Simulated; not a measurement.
# Puckered PAs monolayer in a perpendicular field, part 2 of 4

What dipole does a perpendicular field induce in the puckered PAs monolayer, and does the gap follow? A positive field points along +c.

Plane-wave DFT, PBE-D3(BJ), built-in PAW (the session's first sound run).

So far. Step 2 (Relaxing the slab): The lattice constant a goes from 4.690 to 4.387 Å.

### 3. Atoms held, field 0, start network

A sawtooth potential applies the field, turning back in the middle of the vacuum. With the dipole correction the typed value is the field outside the slab. The induced dipole is small, so the SCF threshold is tight.

The cell differs from the one that the last finished run ended in (c 35.760 → 20.469 Å).

input.yaml

```yaml
crystal:
  lattice:
    - [4.3869749379, 0.0, 0.0]
    - [0.0, 3.5205582896, 0.0]
    - [0.0, 0.0, 20.4686417532]
  atoms:
    - { symbol: P, position: [0.0691861498, 0.0, 0.4488232881] }
    - { symbol: As, position: [0.4308138502, 0.5, 0.4396969818] }
    - { symbol: As, position: [0.9308138502, 0.0, 0.5603030182] }
    - { symbol: P, position: [0.5691861498, 0.5, 0.5511767119] }
kpoints:
  mp_grid: { grid: [10, 12, 1] }
  band_path:
    path:
      - [0, 0, 0]
      - [0.5, 0, 0]
      - [0.5, 0.5, 0]
      - [0, 0, 0]
      - [0, 0.5, 0]
      - [0.5, 0.5, 0]
    npoints: 16
hamiltonian:
  xc: pbe
  dispersion: d3bj
scf:
  occupations: { method: fermi_dirac, width: 0.02585 }
  convergence: { dr2_threshold: 1.0e-10 }
efield:
  axis: 3
  dipole_correction: true
  ramp_position: 0.97
  ramp_width: 0.06
  amplitude: 0
output:
  dos: { projected: true, e_range: [-6, 5] }
  bader: true
  write_potential: true
  write_density: true
  volumetric_format: npy
  elf: true
```

On the command line:

```console
dft run input.yaml --threads 2 --pin off --max-ram 3072MiB --backend cpu --events-out ev --progress --plain --runs-dir out
```

Numbers of over 12 decimals in the logs are rounded to 6 here.

Output:

```text
[...]
Crystal: 4 atoms, lattice volume = 316.130 Å³
Basis set: ecut = 420 eV, 6173 PW (Γ)
Bands: 24, of which v1, the nominal top of the filled ones, is band 20 counted from 1 (19 counted from 0)
Symmetry: 2 space group operations
k-points: 42 of 120 (time reversal used)
[...]
SCF iter   1: F=—  HF=-11224.335228 eV  |F-HF|=—  |Δ(HF+E_count)|=         —  Δρ=1.43e-3  dr2=7.45e-3  ethr=1.77e-3  p=0.000 e·Å  D=2.20e-14 V/Å  ΔV_dip=-0.00 eV  dr2_dipole=2.50e-8  V_vac-E_F(+/−)=4.20/4.20 eV  ⟨swp⟩=8.8  Hψ=5604  notcnv=0
efield: sawtooth ramp at fractional position 0.9700 (set: `efield.ramp_position`, or a place that a band, a saddle search or an elastic batch's reference lends), width 0.0600; the density the first Hamiltonian is built on has a dipole p = 0.000 e·Å; the dipole correction subtracts the counter field D = 2.20e-14 V/Å, which shifts the + side's vacuum level by -0.00 eV against the − side's; the planar-averaged density in the ramp window peaks in size at 3.5e-6 e/Å³
[...]
SCF iter   2: F=—  HF=-11224.335173 eV  |F-HF|=—  |Δ(HF+E_count)|=   5.51e-5  Δρ=6.00e-4  dr2=8.54e-4  ethr=1.86e-5  p=0.000 e·Å  D=3.98e-5 V/Å  ΔV_dip=-0.00 eV  dr2_dipole=1.26e-7  V_vac-E_F(+/−)=4.21/4.21 eV  ⟨swp⟩=3.6  Hψ=2797  notcnv=0
[...]
SCF iter  10: F=-11224.335586 eV  HF=-11224.335586 eV  |F-HF|=1.82e-11  |Δ(HF+E_count)|=  2.00e-11  Δρ=8.08e-8  dr2=2.12e-11  ethr=1.00e-12  p=0.000 e·Å  D=1.68e-7 V/Å  ΔV_dip=-0.00 eV  dr2_dipole=1.44e-12  V_vac-E_F(+/−)=4.19/4.19 eV  ⟨swp⟩=4.3  Hψ=3011  notcnv=0
SCF 1 converged in 10 iterations: F = -11224.335586 eV  dr2 = 2.12e-11
[...]
NSCF: frozen V_eff on 81 k-points
efield: sawtooth ramp at fractional position 0.9700 (kept from the solve that this one continues, or follows in the run), width 0.0600; the density the first Hamiltonian is built on has a dipole p = 0.000 e·Å; the dipole correction subtracts the counter field D = 1.68e-7 V/Å, which shifts the + side's vacuum level by -0.00 eV against the − side's; the planar-averaged density in the ramp window peaks in size at 8.2e-8 e/Å³
WARN: The output density's exchange-correlation potential varies sharply where the density is thin. Do not read a vacuum level from v_tot or v_xc, or from such a field of the output density. On a cell that repeats whose density bears no net charge and no dipole along the vacuum's axis use v_es (v_loc + v_h of the components); under efield.dipole_correction with no amplitude use v_es + v_field, which holds any externa [...]
SCF converged after 10 iterations
Free energy (F): -11224.335586 eV
[...]
Internal energy: -11224.335586 eV  (E = F + TS)
E sigma→0 (E₀):  -11224.335586 eV
Entropy (-TS):   -0.000000 eV (-0.000 meV/atom)
Fermi energy:    -0.756994 eV
Dipole field:    D = -0.000001 V/Å  (p = -0.000002 e·Å, saw-weighted, corrected)
Work function:   Φ+ = 4.1869 eV   Φ− = 4.1869 eV
Levels:          The Fermi level and band energies are counted from a zero that moves with the ramp; work functions are not
[...]
--- Band table (eV; the first three rows and the last of 42) ---
  k-point 0: bands = [... 16 lower, -4.4194, -2.9839, -2.6698, -1.2913, -0.4222, 0.5939, 1.4716, 2.2844]
  k-point 1: bands = [... 16 lower, -4.6967, -3.0051, -2.8825, -1.3362, -0.3635, 1.1411, 1.7456, 2.0214]
  k-point 2: bands = [... 16 lower, -5.1369, -3.3830, -2.7992, -1.5033, -0.1799, 0.9751, 2.3365, 2.3798]
  k-point 41: bands = [... 16 lower, -5.6112, -5.6112, -2.7327, -2.7327, 1.3765, 1.3765, 3.5546, 3.5546]
--- Bader charges: 4 sites ---
  site symbol  charge [e]  shift [e]
     0      P     -0.2267     0.0058
     1     As      0.2267     0.0058
     2     As      0.2267     0.0058
     3      P     -0.2267     0.0058
  estimated error of the sums over rays = 5.7e-4 e
```

Wall time 59 s (2 threads of Intel Xeon Platinum 8375C at 2.90GHz (Ice Lake), shared host); peak memory 0.75 GiB.

This step gave:

```
dipole along the normal            : -1.95e-6 e·Å
gap along the path                 : 0.5738 eV
smallest direct gap along the path : 0.8690 eV
ionisation energy, upper face      : 4.426 eV
electron affinity, upper face      : 3.852 eV
gap, the smaller of path and mesh  : 0.5738 eV
```

Running mean over a fixed 2.7 Å (it still follows the layers) of the planar mean; the ramp of the sawtooth is left out. Electron's electrostatic potential energy less the Fermi level against z:

```
z (Å)  electron's electrostatic potential energy less the Fermi level (eV)
  3.0                                                                 4.19
  3.5                                                                 4.19
  4.0                                                                 4.19
  4.5                                                                 4.19
  5.0                                                                 4.18
  5.5                                                                 4.18
  6.0                                                                 4.14
  6.5                                                                 3.98
  7.0                                                                 3.31
  7.5                                                                 1.61
  8.0                                                               -0.872
  8.5                                                                -2.96
  9.0                                                                -3.80
  9.5                                                                -4.80
 10.0                                                                -6.00
 10.5                                                                -5.96
 11.0                                                                -4.71
 11.5                                                                -3.76
 12.0                                                                -2.86
 12.5                                                               -0.711
 13.0                                                                 1.74
 13.5                                                                 3.39
 14.0                                                                 4.00
 14.5                                                                 4.15
 15.0                                                                 4.18
 15.5                                                                 4.18
 16.0                                                                 4.19
 16.5                                                                 4.19
 17.0                                                                 4.19
 17.5                                                                 4.19
```

The density of states has structure finer than the step of the table below, so its rows give means over 0.2 eV, whole bins alone (the curve runs from -6 to 1.31 eV). Peaks (eV: height): -5.12: 3.22, -4.81: 3.95, -4.73: 4.24, -4.62: 3.61, -3.22: 3.50, -2.00: 4.55, -1.45: 3.93.

Density of states against energy, zero at the Fermi level of the run, which the smearing sets inside the gap; means over each step:

energy (eV), density of states (states/eV a cell) and a bar:
```
     -5.8       1.35 ###########
     -5.6       1.54 ############
     -5.4       1.51 ############
     -5.2       2.38 ###################
     -5.0       2.41 ###################
     -4.8       3.59 #############################
     -4.6       3.27 ##########################
     -4.4       2.25 ##################
     -4.2       1.51 ############
     -4.0       1.74 ##############
     -3.8       2.35 ###################
     -3.6       2.83 #######################
     -3.4       2.46 ####################
     -3.2       2.34 ###################
     -3.0       2.61 #####################
     -2.8       2.44 ####################
     -2.6       1.33 ###########
     -2.4       2.11 #################
     -2.2       3.04 ########################
     -2.0       3.73 ##############################
     -1.8       3.03 ########################
     -1.6       2.84 #######################
     -1.4       2.43 ###################
     -1.2       1.36 ###########
     -1.0       1.33 ###########
     -0.8       1.01 ########
     -0.6       0.65 #####
     -0.4       0.24 ##
     -0.2       0.00 
      0.0       0.00 
      0.2       0.00 
      0.4       0.25 ##
      0.6       0.68 #####
      0.8       1.51 ############
      1.0       2.40 ###################
      1.2       2.15 #################
```

Projected DOS per atom over height of the atomic layer and energy from the Fermi level. Layers: AsP AsP from below.

Ten even steps from '_' (0.00 states/eV) to '@' (0.83 states/eV), each cell a mean:
```
****
====
....
____
____
....
----
====
%%%%
@@@@
%%%%
====
####
****
####
****
====
%%%%
@@@@
****
====
----
```
Columns: height of the atomic layer (Å) from 9.09 to 11.4; rows upwards: energy from the Fermi level (eV) from -5.96 to 1.24.

The electronic bands at the labelled points (eV, zero at the Fermi level of the run, which the smearing sets inside the gap):

```
  point  band 17  band 18  band 19  band 20  band 21  band 22  band 23  band 24
      Γ    -3.66    -2.23    -1.91    -0.53     0.33     1.35     2.23     3.04
halfway    -3.35    -2.00    -1.79    -0.79     1.13     1.33     1.87     2.40
      X    -2.58    -2.58    -1.08    -1.08     1.41     1.41     2.50     2.50
halfway    -3.34    -3.34    -1.81    -1.81     2.39     2.39     3.15     3.15
      S    -4.85    -4.85    -1.98    -1.98     2.13     2.13     4.31     4.31
halfway    -3.74    -2.51    -2.01    -1.50     1.42     1.62     2.17     3.92
      Γ    -3.66    -2.23    -1.91    -0.53     0.33     1.35     2.23     3.04
halfway    -4.07    -2.78    -1.93    -1.08     0.90     0.93     2.48     3.06
      Y    -2.91    -2.91    -2.32    -2.32     0.95     0.95     1.32     1.32
halfway    -3.97    -3.97    -1.97    -1.97     1.68     1.68     2.66     2.66
      S    -4.85    -4.85    -1.98    -1.98     2.13     2.13     4.31     4.31
```

Electrostatic potential energy in the ca plane at fractional y = 0.000, with atoms of P and As within 0.2 Å of it. With pseudopotentials it is smooth inside the atoms' cores, unlike the true potential.

Ten even steps from '0' (-21 eV) to '9' (3 eV), each cell a mean:
```
99999999999999999998510036159943899999999999
99999999999999999999864577238724899999999999
99999999999999999999998888511126899999999999
99999999999999999999999999865568999999999999
99999999999999999999999999988889999999999999
99999999999999999999999999999999999999999999
99999999999999999999988899999999999999999999
99999999999999999999877789999999999999999999
99999999999999999998743368988899999999999999
99999999999999999998300027876679999999999999
99999999999999999997100005621137999999999999
99999999999999999997200005227725899999999999
```
Columns run along c (16.0 Å, from fractional 0.05 to 0.84 of the cell; values clipped at the 3rd and 97th percentile), rows up along a (4.4 Å). Atoms in or near the plane, at fractional coordinates: P at (0.45, 0.07), As at (0.56, 0.93).

Valence density in the ca plane at fractional y = 0.000, with atoms of P and As within 0.2 Å of it. It is the smooth field of the valence electrons, not physical close to the nuclei.

Values in e/Å³, 7 rows by 16 columns, each cell a mean:
```
 0  0  0  0  0  0  0  0  1  1 16  1  0  0  0  0
 0  0  0  0  0  0  0  0  0  0  2  0  0  0  0  0
 0  0  0  0  0  0  0  0  0  0  0  0  0  0  0  0
 0  0  0  0  0  0  0  0  0  0  0  0  0  0  0  0
 0  0  0  0  0  0  0  0  0  0  0  0  0  0  0  0
 0  0  0  0  0  0  0  0  1  0  0  0  0  0  0  0
 0  0  0  0  0  0  0  0  0  1  5  1  0  0  0  0
```
Columns run along c (16.0 Å, from fractional 0.05 to 0.84 of the cell), rows up along a (4.4 Å). Atoms in or near the plane, at fractional coordinates: P at (0.45, 0.07), As at (0.56, 0.93).

ELF in the ca plane at fractional y = 0.000, with atoms of P and As within 0.2 Å of it. It is the smooth field of the valence electrons, not physical close to the nuclei.

Values, 7 rows by 16 columns, each cell a mean:
```
0.00 0.00 0.00 0.00 0.00 0.03 0.51 0.93 0.78 0.61 0.29 0.76 0.49 0.05 0.00 0.00
0.00 0.00 0.00 0.00 0.00 0.00 0.11 0.51 0.44 0.35 0.46 0.50 0.17 0.01 0.00 0.00
0.00 0.00 0.00 0.00 0.00 0.00 0.01 0.05 0.05 0.15 0.29 0.12 0.02 0.00 0.00 0.00
0.00 0.00 0.00 0.00 0.00 0.00 0.01 0.08 0.13 0.05 0.08 0.03 0.00 0.00 0.00 0.00
0.00 0.00 0.00 0.00 0.00 0.00 0.04 0.29 0.48 0.15 0.11 0.07 0.01 0.00 0.00 0.00
0.00 0.00 0.00 0.00 0.00 0.01 0.20 0.56 0.45 0.53 0.61 0.64 0.20 0.01 0.00 0.00
0.00 0.00 0.00 0.00 0.00 0.04 0.52 0.73 0.27 0.74 0.55 0.86 0.55 0.05 0.00 0.00
```
Columns run along c (16.0 Å, from fractional 0.05 to 0.84 of the cell), rows up along a (4.4 Å). Atoms in or near the plane, at fractional coordinates: P at (0.45, 0.07), As at (0.56, 0.93).

The gap is 0.57 eV, with the valence edge 4.43 eV and the conduction edge 3.85 eV under the upper vacuum level.

### 4. Atoms held, field 0.05 V/Å

Edit input.yaml of step 3 so:

```diff
@@ -32,6 +32,4 @@
   ramp_width: 0.06
-  amplitude: 0
+  amplitude: 0.05
 output:
-  dos: { projected: true, e_range: [-6, 5] }
-  bader: true
   write_potential: true
@@ -39,2 +37 @@
   volumetric_format: npy
-  elf: true
```

Output:

```text
[...]
Crystal: 4 atoms, lattice volume = 316.130 Å³
Basis set: ecut = 420 eV, 6173 PW (Γ)
Bands: 24, of which v1, the nominal top of the filled ones, is band 20 counted from 1 (19 counted from 0)
Symmetry: 2 space group operations
k-points: 42 of 120 (time reversal used)
[...]
--- Band table (eV; the first three rows and the last of 42) ---
  k-point 0: bands = [... 16 lower, -4.4195, -2.9840, -2.6699, -1.2914, -0.4225, 0.5937, 1.4715, 2.2842]
  k-point 1: bands = [... 16 lower, -4.6969, -3.0052, -2.8826, -1.3363, -0.3638, 1.1409, 1.7455, 2.0212]
  k-point 2: bands = [... 16 lower, -5.1370, -3.3831, -2.7993, -1.5035, -0.1802, 0.9750, 2.3363, 2.3797]
  k-point 41: bands = [... 16 lower, -5.6115, -5.6111, -2.7333, -2.7323, 1.3757, 1.3771, 3.5538, 3.5551]
[key lines of the parts left out:]
SCF converged after 11 iterations
Free energy (F): -11224.336107 eV
Fermi energy:    -0.757185 eV
Dipole field:    D = 0.011922 V/Å  (p = 0.020828 e·Å, saw-weighted, corrected)
```

Run time: 30 s. Hardware: 2 threads; peak memory 0.73 GiB; 58 s of CPU time.

The dipole is 0.0208 e·Å, and the gap 0.574 eV.

### 5. Single point, field -0.05 V/Å

Edit input.yaml of step 4 so:

```diff
@@ -32,3 +32,3 @@
   ramp_width: 0.06
-  amplitude: 0.05
+  amplitude: -0.05
 output:
```

Output:

```text
[...]
Crystal: 4 atoms, lattice volume = 316.130 Å³
Basis set: ecut = 420 eV, 6173 PW (Γ)
Bands: 24, of which v1, the nominal top of the filled ones, is band 20 counted from 1 (19 counted from 0)
Symmetry: 2 space group operations
k-points: 42 of 120 (time reversal used)
[...]
--- Band table (eV; the first three rows and the last of 42) ---
  k-point 0: bands = [... 16 lower, -4.4195, -2.9840, -2.6699, -1.2914, -0.4225, 0.5937, 1.4715, 2.2842]
  k-point 1: bands = [... 16 lower, -4.6969, -3.0052, -2.8826, -1.3363, -0.3638, 1.1409, 1.7455, 2.0212]
  k-point 2: bands = [... 16 lower, -5.1370, -3.3831, -2.7993, -1.5035, -0.1802, 0.9750, 2.3363, 2.3797]
  k-point 41: bands = [... 16 lower, -5.6115, -5.6111, -2.7333, -2.7323, 1.3757, 1.3771, 3.5538, 3.5551]
[key lines of the parts left out:]
SCF converged after 11 iterations
Free energy (F): -11224.336107 eV
Fermi energy:    -0.757185 eV
Dipole field:    D = -0.011922 V/Å  (p = -0.020828 e·Å, saw-weighted, corrected)
```

Wall time 37 s (2 threads); peak memory 0.73 GiB; 72 s of CPU time.

The dipole is -0.0208 e·Å, and the gap 0.574 eV.

### 6. Single point, field 0.1 V/Å

Edit input.yaml of step 5 so:

```diff
@@ -30,5 +30,5 @@
   dipole_correction: true
-  ramp_position: 0.97
-  ramp_width: 0.06
-  amplitude: -0.05
+  ramp_position: 0.9458
+  ramp_width: 0.1085
+  amplitude: 0.1
 output:
```

Output:

```text
[...]
Crystal: 4 atoms, lattice volume = 316.130 Å³
Basis set: ecut = 420 eV, 6173 PW (Γ)
Bands: 24, of which v1, the nominal top of the filled ones, is band 20 counted from 1 (19 counted from 0)
Symmetry: 2 space group operations
k-points: 42 of 120 (time reversal used)
[...]
--- Band table (eV; the first three rows and the last of 42) ---
  k-point 0: bands = [... 16 lower, -4.4200, -2.9845, -2.6704, -1.2919, -0.4233, 0.5932, 1.4710, 2.2838]
  k-point 1: bands = [... 16 lower, -4.6974, -3.0057, -2.8831, -1.3368, -0.3646, 1.1404, 1.7450, 2.0208]
  k-point 2: bands = [... 16 lower, -5.1375, -3.3836, -2.7998, -1.5039, -0.1810, 0.9745, 2.3355, 2.3792]
  k-point 41: bands = [... 16 lower, -5.6122, -5.6114, -2.7342, -2.7323, 1.3745, 1.3772, 3.5526, 3.5552]
[key lines of the parts left out:]
SCF converged after 11 iterations
Free energy (F): -11224.337669 eV
Fermi energy:    -0.757840 eV
Dipole field:    D = 0.023845 V/Å  (p = 0.041658 e·Å, saw-weighted, corrected)
```

It took 32 s on 2 threads; peak memory 0.71 GiB; 63 s of CPU time.

The dipole is 0.0417 e·Å, and the gap 0.573 eV.

### 7. Atoms held, field 0.2 V/Å

Edit input.yaml of step 6 so:

```diff
@@ -32,3 +32,3 @@
   ramp_width: 0.1085
-  amplitude: 0.1
+  amplitude: 0.2
 output:
```

Output:

```text
[...]
Crystal: 4 atoms, lattice volume = 316.130 Å³
Basis set: ecut = 420 eV, 6173 PW (Γ)
Bands: 24, of which v1, the nominal top of the filled ones, is band 20 counted from 1 (19 counted from 0)
Symmetry: 2 space group operations
k-points: 42 of 120 (time reversal used)
[...]
--- Band table (eV; the first three rows and the last of 42) ---
  k-point 0: bands = [... 16 lower, -4.4217, -2.9862, -2.6720, -1.2937, -0.4264, 0.5914, 1.4694, 2.2820]
  k-point 1: bands = [... 16 lower, -4.6991, -3.0073, -2.8848, -1.3386, -0.3678, 1.1385, 1.7433, 2.0191]
  k-point 2: bands = [... 16 lower, -5.1392, -3.3852, -2.8015, -1.5056, -0.1843, 0.9727, 2.3321, 2.3775]
  k-point 41: bands = [... 16 lower, -5.6142, -5.6126, -2.7368, -2.7330, 1.3712, 1.3765, 3.5494, 3.5546]
[key lines of the parts left out:]
SCF converged after 12 iterations
Free energy (F): -11224.343919 eV
Fermi energy:    -0.760244 eV
Dipole field:    D = 0.047702 V/Å  (p = 0.083337 e·Å, saw-weighted, corrected)
```

It took 39 s on 2 threads; peak memory 0.73 GiB; 75 s of CPU time.

The dipole is 0.0833 e·Å, and the gap 0.572 eV.

### 8. Atoms held, field 0.3 V/Å

Edit input.yaml of step 7 so:

```diff
@@ -30,6 +30,8 @@
   dipole_correction: true
-  ramp_position: 0.9458
-  ramp_width: 0.1085
-  amplitude: 0.2
+  ramp_position: 0.9423
+  ramp_width: 0.1155
+  amplitude: 0.3
 output:
+  dos: { projected: true, e_range: [-6, 5] }
+  bader: true
   write_potential: true
@@ -37 +39,2 @@
   volumetric_format: npy
+  elf: true
```

Output:

```text
[...]
Crystal: 4 atoms, lattice volume = 316.130 Å³
Basis set: ecut = 420 eV, 6173 PW (Γ)
Bands: 24, of which v1, the nominal top of the filled ones, is band 20 counted from 1 (19 counted from 0)
Symmetry: 2 space group operations
k-points: 42 of 120 (time reversal used)
[...]
k-point 2: bands = [... 16 lower, -5.1420, -3.3879, -2.8043, -1.5083, -0.1897, 0.9699, 2.3231, 2.3714]
  k-point 41: bands = [... 16 lower, -5.6172, -5.6148, -2.7404, -2.7347, 1.3666, 1.3746, 3.5450, 3.5528]
--- Bader charges: 4 sites ---
  site symbol  charge [e]  shift [e]
     0      P     -0.2384     0.0058
     1     As      0.2092     0.0058
     2     As      0.2439     0.0058
     3      P     -0.2148     0.0058
  estimated error of the sums over rays = 5.4e-4 e
[key lines of the parts left out:]
SCF converged after 12 iterations
Free energy (F): -11224.354338 eV
Fermi energy:    -0.764247 eV
Dipole field:    D = 0.071580 V/Å  (p = 0.125054 e·Å, saw-weighted, corrected)
```

Wall time 66 s (2 threads); peak memory 0.72 GiB; 2.2 min of CPU time.

The dipole is 0.125 e·Å, and the gap 0.569 eV.

[end of part 2 of 4]

[Logs are printed without paths, hosts, clocks, repeated set-up lines and the standing remarks that a program may print on its own settings, such as how far it seeks lower states.]

[Hosts, paths, dates, database ids (printed as entryN), source tags and the programs' standing remarks are cut or masked in the printed files.]

[Maps of the electrostatic potential energy from the program leave out the sawtooth potential of an applied field or a dipole correction, so their vacuum need not be flat; planar profiles and work functions include it.]

[The density of states shown here was stored with 400 of the rows of the run's finer table, so its peaks can read low, often by over a quarter, or be missed, and its means over a window can be off by a tenth or more.]
